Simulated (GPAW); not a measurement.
# Calculated records

```
! title: Screening of a field by 1T-SnS2 monolayer
! method: GPAW, PAW setups; slab in vacuum (and 2 further levels or steps)
! program: GPAW 26.7.0
! settings of one run: mode pw, cutoff 400 eV, PBE, k mesh (9, 9), fermi-dirac smearing, smearing width 0.05 eV, nbands 200, dipole on, probe 5.8 Å, vac 8 Å
! cost: 10 runs, 38 min in all on 1 thread of Arm Neoverse N1, shared host (the runs of this entry)
! notes: The layer’s cell and atoms come from the relaxation; spin-orbit coupling and temperature are left out.
! work function, both faces (Fermi level placed in the gap by the smearing): 5.99 eV
! ionisation energy from the upper face (highest filled level on the mesh): 6.83 eV
! electron affinity from the upper face (lowest empty Kohn-Sham level on the mesh): 5.18 eV
! dipole along the normal: 3.5e-4 e Å, near the numerical noise
! induced dipole per field: 0.311 e Å per V/Å
! out-of-plane polarisability per area, α/(ε0 A): 4.76 Å
CELL_PARAMETERS angstrom
3.69607 0.00000 0.00000
-1.84803 3.20088 0.00000
0.00000 0.00000 18.95490
ATOMIC_POSITIONS crystal
S 0.66667 0.33333 0.42205
Sn 0.00000 0.00000 0.50000
S 0.33333 0.66667 0.57795
```

[Logs are printed without paths, hosts, clocks, repeated set-up lines and the standing remarks that a program may print on its own settings, such as how far it seeks lower states.]

[Hosts, paths, dates, database ids (printed as entryN), source tags and the programs' standing remarks are cut or masked in the printed files.]
